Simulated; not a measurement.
## Charge state 0 of H_i (bond centre, by O) in Cu2O (Pn-3m)

Aim: the structure, spin and electronic states of H_i (bond centre, by O) in Cu2O (Pn-3m) with charge 0. The model is a cell of 96 host atoms with 1 H put in.

Program: an electronic-structure code. Level of theory: plane-wave PAW DFT, PBEsol; relaxation and single points of a defect supercell. Results are calculated unless marked as measured.

In doubt: warnings of the run leave room for a lower electronic state (step 2), so energies may not be the lowest and differences between runs may mislead.

**1. The starting structure**

The cell holds 97 atoms: 64 Cu, 32 O and 1 H. Its edges and angles: a = 11.942 Å, b = 11.942 Å, c = 11.942 Å, α = 60.0°, β = 60.0°, γ = 60.0°. It derives from Cu2O (space group Pn-3m). Nearest the centre at fractional (0.531, 0.406, 0.531): H97 at 0.00 Å, O93 at 0.91 Å, Cu65 at 0.91 Å, Cu44 at 2.30 Å, Cu75 at 2.30 Å, Cu85 at 2.30 Å, O71 at 2.74 Å, Cu55 at 3.12 Å.

Screening for the image-charge correction: ε∞ = 9.75, ε0 = 10.68, computed on the host (DFPT, PBEsol).

The cell's shortest repeat is 11.9 Å.

The total moment is held at 1 μB.

**2. Geometry, PBEsol**

Each atom starts 0.05 Å or so off its site in a random direction: a symmetric start keeps its symmetry, and would miss off-centre moves and Jahn–Teller distortions. Forces are taken at one point at (¼, ¼, ¼). The electron count is odd, so at least one spin is unpaired; this run locks the moment at 1 μB.

Contents of q0_M1.relax/input.yaml:

```yaml
crystal:
  lattice:
    - [0.0, 4.2221223, 4.2221223]
    - [4.2221223, 0.0, 4.2221223]
    - [4.2221223, 4.2221223, 0.0]
  atoms:
    - { symbol: Cu, position: [0.125, 0.125, 0.125] }
    - { symbol: Cu, position: [0.625, 0.625, 0.625] }
    - { symbol: Cu, position: [0.125, 0.125, 0.625] }
    - { symbol: Cu, position: [0.625, 0.625, 0.125] }
    - { symbol: Cu, position: [0.125, 0.625, 0.125] }
    - { symbol: Cu, position: [0.625, 0.125, 0.625] }
    - { symbol: Cu, position: [0.125, 0.625, 0.625] }
    - { symbol: Cu, position: [0.625, 0.125, 0.125] }
    - { symbol: O, position: [0.0, 0.0, 0.0] }
    - { symbol: O, position: [0.5, 0.5, 0.5] }
    - { symbol: O, position: [0.25, 0.25, 0.25] }
    - { symbol: O, position: [0.75, 0.75, 0.75] }
  supercell: [2, 2, 2]
  defects:
    - { interstitial: { symbol: H, position: [0.53125, 0.40625, 0.53125] } }
basis:
  ecutwfc: 420
  xc_grid: 2
hamiltonian:
  xc: pbesol
  pseudopotentials: { kind: paw, paw: { folder: soft_1 }, xc_functional: pbe }
kpoints:
  mp_grid: { grid: [1, 1, 1], shift: [0.25, 0.25, 0.25] }
magnetization:
  spin_polarized: true
  initial_magnetization: 1
  spin_locking: { lock_magnetization: hard }
scf:
  occupations: { method: fixed }
  max_iter: 60
output:
  forces: true
  charged_corrections: { epsilon: 9.75, static_epsilon: 10.68 }
relax:
  f_tol: 0.02
  max_steps: 80
  random_displacement: { amplitude: 0.05, seed: 1771 }
checkpoint:
  write: "../q0_M1.relax.run"
  compress: false
  write_wavefunctions: true
  write_every: 100000
```

Started as:

```bash
dft run input.yaml --threads 32 --pin off --max-ram 56524MiB --backend cuda --events-out ev --progress --plain --runs-dir out --max-vram 78GiB
```

The program printed:

```text
[... repeated set-up lines and file paths are left out, and long positions are rounded to six places ...]
Engine: dft, aarch64-unknown-linux-gnu
[...]
Pseudopotential: Cu, paw, valence charge 19, recommended cutoff 420 eV (normal), soft_1/Cu.paw
Pseudopotential: O, paw, valence charge 6, recommended cutoff 420 eV (normal), soft_1/O.paw
Pseudopotential: H, paw, valence charge 1, recommended cutoff 420 eV (normal), soft_1/H.paw
Functional definition: PBEsol
[...]
Crystal: 97 atoms, lattice volume = 1204.238 Å³
Basis set: ecut = 420 eV, 23505 PW (Γ), exchange–correlation on 160×160×160 points (8 copies of the dense FFT grid, shifted against one another)
Bands: 846, of which v1, the nominal top of the filled ones, is band 705 counted from 1 (704 counted from 0)
[...]
SCF 1 converged in 15 iterations: F = -439586.336280 eV  dr2 = 3.70e-6
[...]
relax step   1: F+E_penalty+E_count = -439586.33628009 eV  Δ(F+E_penalty+E_count) = +0.000e0 eV  max|allowed force component| = 2.628e1 eV/Å  Δτ_max = 0.0000 Å  (15 SCF iters, dr2 threshold 1.00e-5 eV [...]
[... the SCF cycles and remarks between the steps are left out from here to the last step ...]
relax step   8: F+E_penalty+E_count = -439597.24461258 eV  Δ(F+E_penalty+E_count) = -2.715e-2 eV  max|allowed force component| = 9.340e-2 eV/Å  Δτ_max = 0.1000 Å  (9 SCF iters, dr2 threshold 5.10e-6 e [...]
relax step  10: F+E_penalty+E_count = -439597.28300913 eV  Δ(F+E_penalty+E_count) = -2.085e-2 eV  max|allowed force component| = 2.915e-1 eV/Å  Δτ_max = 0.0950 Å  (11 SCF iters, dr2 threshold 3.24e-6  [...]
[...]
relax step  22: F+E_penalty+E_count = -439597.58900994 eV  Δ(F+E_penalty+E_count) = -3.054e-7 eV  max|allowed force component| = 1.211e-2 eV/Å  Δτ_max = 0.0000 Å  (5 SCF iters, accepted)
[...]
```

The job ended after 55 s (1 × NVIDIA GB200 with 32 threads of Arm Neoverse V2, shared host; peak memory 3.7 GiB; 2.6 min of CPU time).

Relaxation path:

| step | energy less that of the first step (eV) | largest force component (eV/Å) |
| --- | --- | --- |
| 1 | 0.0000 | 26.2802 |
| 2 | -6.0862 | 10.8657 |
| 3 | -9.2889 | 5.8378 |
| 4 | -10.3765 | 1.9012 |
| 5 | -10.6969 | 1.1344 |
| 6 | -10.5872 | 0.8470 |
| 7 | -10.8812 | 0.2846 |
| 8 | -10.9083 | 0.0934 |
| 9 | -10.9259 | 0.1736 |
| 10 | -10.9467 | 0.2915 |
| 11 | -11.0075 | 0.4021 |
| 12 | -11.0725 | 0.4376 |
| 13 | -11.1205 | 0.4266 |
| 14 | -11.1394 | 0.5009 |
| 15 | -11.1990 | 0.4152 |
| 16 | -11.2277 | 0.1656 |
| 17 | -11.2094 | 0.1786 |
| 18 | -11.2464 | 0.1299 |
| 19 | -11.2499 | 0.0480 |
| 20 | -11.2515 | 0.1287 |
| 21 | -11.2527 | 0.0122 |
| 22 | -11.2527 | 0.0121 |

Relaxation steps 6, 17 were tried and not accepted.

The atoms that moved most (Å, from the sites as typed, ahead of the random displacement, the mean shift of all atoms taken out):

| atom | dx | dy | dz | length |
| --- | --- | --- | --- | --- |
| Cu65 | -0.010 | 1.036 | 0.250 | 1.066 |
| H97 | -0.195 | -0.493 | -0.289 | 0.603 |
| Cu85 | -0.402 | 0.263 | -0.268 | 0.550 |
| O70 | 0.142 | 0.266 | 0.187 | 0.355 |
| Cu62 | 0.177 | 0.268 | 0.123 | 0.344 |
| O72 | 0.205 | 0.251 | 0.098 | 0.338 |
| Cu64 | 0.132 | 0.205 | 0.181 | 0.304 |
| O93 | -0.046 | -0.262 | -0.141 | 0.301 |

The largest force component ends at 0.0121 eV/Å, within the tolerance of 0.02 eV/Å. The energy fell by 11.25 eV, counted from the randomly displaced start.

Neighbours of H97 at the end:

| atom | distance (Å) |
| --- | --- |
| O93 | 1.002 |
| Cu65 | 2.085 |
| Cu44 | 2.328 |
| Cu75 | 2.333 |
| Cu85 | 2.473 |
| Cu16 | 2.693 |
| Cu55 | 2.693 |
| O71 | 2.898 |
| O12 | 2.931 |

**3. Single point on the relaxed structure**

Defect states can disperse in a cell of this size, so the energy is taken again at a 2×2×2 shifted mesh, on the relaxed structure. This run also reports how far each state near the gap is spread, and the spin density at the nuclei.

The sampling is now a 2×2×2 shifted mesh.

Contents of q0_M1.point/input.yaml:

```yaml
crystal:
  checkpoint: "../q0_M1.relax.run"
  host: checkpoint
basis:
  ecutwfc: 420
  xc_grid: 2
hamiltonian:
  xc: pbesol
  pseudopotentials: { kind: paw, paw: { folder: soft_1 }, xc_functional: pbe }
kpoints:
  mp_grid: { grid: [2, 2, 2], shift: [0.5, 0.5, 0.5] }
magnetization:
  spin_polarized: true
  initial_magnetization: 1
  spin_locking: { lock_magnetization: hard }
scf:
  occupations: { method: fermi_dirac, width: 0.01 }
  max_iter: 60
output:
  forces: true
  eigenvalues: true
  charged_corrections:
    epsilon: 9.75
    static_epsilon: 10.68
    defect_position: [0.53125, 0.40625, 0.53125]
  eigenstates: { localisation: true }
  populations: true
  efg: {}
checkpoint:
  read: "../q0_M1.relax.run"
  write: "../q0_M1.point.run"
  compress: false
  write_wavefunctions: false
  write_every: 100000
```

The program printed:

```text
crystal.checkpoint: the structure is that of <dir>, a `relax` run, at its step 22: its result, under pbesol at a charge of 0 e; 97 atoms read, 0 with a starting moment; crystal.structure_sha256 for th [...]
[...]
Crystal: 97 atoms, lattice volume = 1204.238 Å³
Basis set: ecut = 420 eV, 23505 PW (Γ), exchange–correlation on 160×160×160 points (8 copies of the dense FFT grid, shifted against one another)
[...]
spin=Collinear: Resta preconditioning applied to the charge; magnetization (m = ρ↑ − ρ↓) channel mixes plain (no charge-response kernel on spin).
SCF iter   2: F=—  HF=-439597.774815 eV  |F-HF|=—  |Δ(HF+E_count)|=   5.19e-3  Δρ=4.90e-4 (↑4.90e-4 ↓4.84e-4)  dr2=7.47e-3  dr2_m=1.83e-3  M=1.000 μB ∫|m|=1.102 μB  β_m=0.38  ethr=2.33e-6  ⟨swp⟩=2.0   [...]
[...]
SCF iter   4: F=—  HF=-439597.789972 eV  |F-HF|=—  |Δ(HF+E_count)|=   7.38e-3  Δρ=1.44e-4 (↑8.92e-5 ↓1.44e-4)  dr2=5.13e-4  dr2_m=3.48e-5  M=1.000 μB ∫|m|=1.097 μB  β_m=0.42  ethr=4.94e-7  ⟨swp⟩=2.0   [...]
[...]
SCF 1 converged in 15 iterations: F = -439597.775131 eV  dr2 = 2.02e-8
[...]
SCF converged after 15 iterations
[...]
--- Löwdin populations: 97 sites ---
[...]
spilling = 0.004625 (of n_electrons = 1409.000000)
[...]
```

Wall time 16 s (1 × NVIDIA GB200 with 32 threads); peak memory 4.7 GiB.

Under PBEsol at a 2×2×2 shifted mesh the largest force component on this structure is 0.12 eV/Å, so it isn't at rest in these settings.

From eigenstates.tsv, first k-point; energies on the run's zero. The participation number counts the atoms that a state is spread over, of 97; bands count from 0.

| spin | band | energy (eV) | occupation | participation | largest share on | share |
| --- | --- | --- | --- | --- | --- | --- |
| down | 698 | 10.667 | 1.00 | 55.5 | Cu61 | 0.04 |
| down | 699 | 10.673 | 1.00 | 57.5 | Cu90 | 0.04 |
| down | 700 | 10.737 | 1.00 | 69.9 | Cu86 | 0.03 |
| down | 701 | 10.752 | 1.00 | 67.4 | Cu89 | 0.03 |
| down | 702 | 10.765 | 1.00 | 61.2 | Cu64 | 0.04 |
| down | 703 | 10.981 | 1.00 | 67.8 | Cu61 | 0.03 |
| down | 704 | 11.542 | 0.00 | 45.4 | Cu64 | 0.06 |
| down | 705 | 12.050 | 0.00 | 46.4 | Cu65 | 0.07 |
| down | 706 | 12.450 | 0.00 | 88.0 | Cu75 | 0.02 |
| down | 707 | 12.505 | 0.00 | 82.2 | Cu79 | 0.02 |
| down | 708 | 12.603 | 0.00 | 80.0 | Cu77 | 0.02 |
| up | 699 | 10.656 | 1.00 | 46.4 | Cu61 | 0.06 |
| up | 700 | 10.727 | 1.00 | 66.0 | Cu86 | 0.04 |
| up | 701 | 10.741 | 1.00 | 67.4 | Cu89 | 0.03 |
| up | 702 | 10.747 | 1.00 | 68.6 | Cu91 | 0.03 |
| up | 703 | 10.970 | 1.00 | 67.2 | Cu61 | 0.03 |
| up | 704 | 11.450 | 1.00 | 34.6 | Cu85 | 0.08 |
| up | 705 | 11.990 | 0.00 | 56.8 | Cu65 | 0.06 |
| up | 706 | 12.436 | 0.00 | 88.0 | Cu75 | 0.02 |
| up | 707 | 12.495 | 0.00 | 82.0 | Cu65 | 0.02 |
| up | 708 | 12.587 | 0.00 | 80.1 | Cu77 | 0.02 |
| up | 709 | 12.626 | 0.00 | 61.9 | Cu66 | 0.04 |

The largest moments in the atoms' spheres: Cu64 0.11, Cu67 0.09, Cu85 0.07, Cu50 0.04, O70 0.04, O60 0.03 μB.

Contact couplings A = (2/3) μ0 ge μB gN μN ρs / (2S h), for each element's most abundant magnetic isotope:

| atom | isotope | distance from the centre (Å) | contact spin density (e/Å³) | A (MHz) |
| --- | --- | --- | --- | --- |
| Cu65 | 63Cu | 1.67 | 4.95 | 869.8 |
| Cu85 | 63Cu | 1.94 | 1.50 | 263.6 |
| O93 | 17O | 1.01 | 1.27 | -114.0 |
| Cu64 | 63Cu | 3.37 | -0.454 | -79.8 |
| O70 | 17O | 4.08 | 0.839 | -75.4 |
| Cu62 | 63Cu | 5.58 | 0.420 | 73.9 |
| Cu7 | 63Cu | 5.33 | 0.410 | 72.1 |
| Cu67 | 63Cu | 3.23 | -0.382 | -67.2 |
| O60 | 17O | 3.55 | 0.697 | -62.6 |
| Cu44 | 63Cu | 2.54 | 0.351 | 61.7 |

**4. Outcome**

| Item | Value |
| --- | --- |
| charge | 0 |
| total moment | 1.00 μB, locked in the input |
| energy gained in the first finished relaxation of this state as set up | 11.25 eV, from the start as set up |
| largest displacement from the places given at the start | 1.07 Å |
| neighbours of H97 | O 1.00, Cu 2.09, Cu 2.33, Cu 2.33, Cu 2.47, Cu 2.69, Cu 2.69 Å |
| states at the filling edge | highest filled above lowest empty |
| largest moment in an atom's sphere | 0.11 μB on Cu64 |

In words: At charge 0 the cell relaxes by 11.25 eV from its start (a figure that depends in part on that start) in its first finished relaxation; after the last one (PBEsol) atoms stand up to 1.07 Å from the places given at the start. The energy fell by 11.253 eV from the randomly displaced start; against the sites as typed, Cu65 ends farthest off, by 1.07 Å, once the mean shift is taken out. H97 ends 0.61 Å from where it was put, so the defect's name tells the start alone. Under PBEsol at a 2×2×2 shifted mesh, the highest filled level lies above the lowest empty one, over k-points or spin channels, under a smearing of 0.01 eV. Limits: PBEsol makes the gap too small and tends to spread out bound carriers; force components of up to 0.12 eV/Å remain in a run at the final settings.

[Logs are printed without paths, hosts, clocks, repeated set-up lines and the standing remarks that a program may print on its own settings, such as how far it seeks lower states.]

[Hosts, paths, dates, database ids (printed as entryN), source tags and the programs' standing remarks are cut or masked in the printed files.]

[A defect's name tells the site on which it was built; relaxed atoms can leave that site.]

[For some hosts the program warned that the k-mesh of the response run may be too coarse for force constants and the static dielectric constant; such warnings are not shown here.]
